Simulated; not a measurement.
Some values are withheld and marked by numbers in brackets.

**The perfect Ag wire along [111], 7 atoms a period**

The cell holds 7 atoms: 7 Ag. Its edges and angles: a = 9.734 Å, b = 10.188 Å, c = 6.566 Å, α = 90.0°, β = 90.0°, γ = 90.0°. Vacuum lies along a and b. The structure's axis is c.

```
method                                                      : DFT PBE, plane waves, PAW; relaxation of a wire's period; PAW set soft_1 (and 1 further level or step)
program                                                     : unnamed code
settings of one run                                         : cutoff 420 eV, 1×1×12 k-mesh, Fermi-Dirac occupations, smearing width 0.05 eV, PAW set soft 1
cost                                                        : 2 runs, 53 s in all on 4 threads of Intel Xeon Platinum 8375C at 2.90GHz (Ice Lake), shared host (the runs of this entry)
notes                                                       : Values taken over the cell’s volume include its vacuum.
cell length, PBE                                            : 6.566 Å
ballistic conductance by band crossings, a lower bound, PBE : [1]
```

**Question.** What are the withheld values?

[1] ballistic conductance by band crossings, a lower bound, PBE (Ag wire along [111], 7 atoms a period): 3 G₀. Under PBE the cell's length is 6.57 Å, and the bands cross the Fermi level 3 times between Γ and Z, which gives a perfect wire at least 3 G₀ (opposite crossings within one step of the path cancel in such a count).

[Logs are printed without paths, hosts, clocks, repeated set-up lines and the standing remarks that a program may print on its own settings, such as how far it seeks lower states.]

[Hosts, paths, dates, database ids (printed as entryN), source tags and the programs' standing remarks are cut or masked in the printed files.]
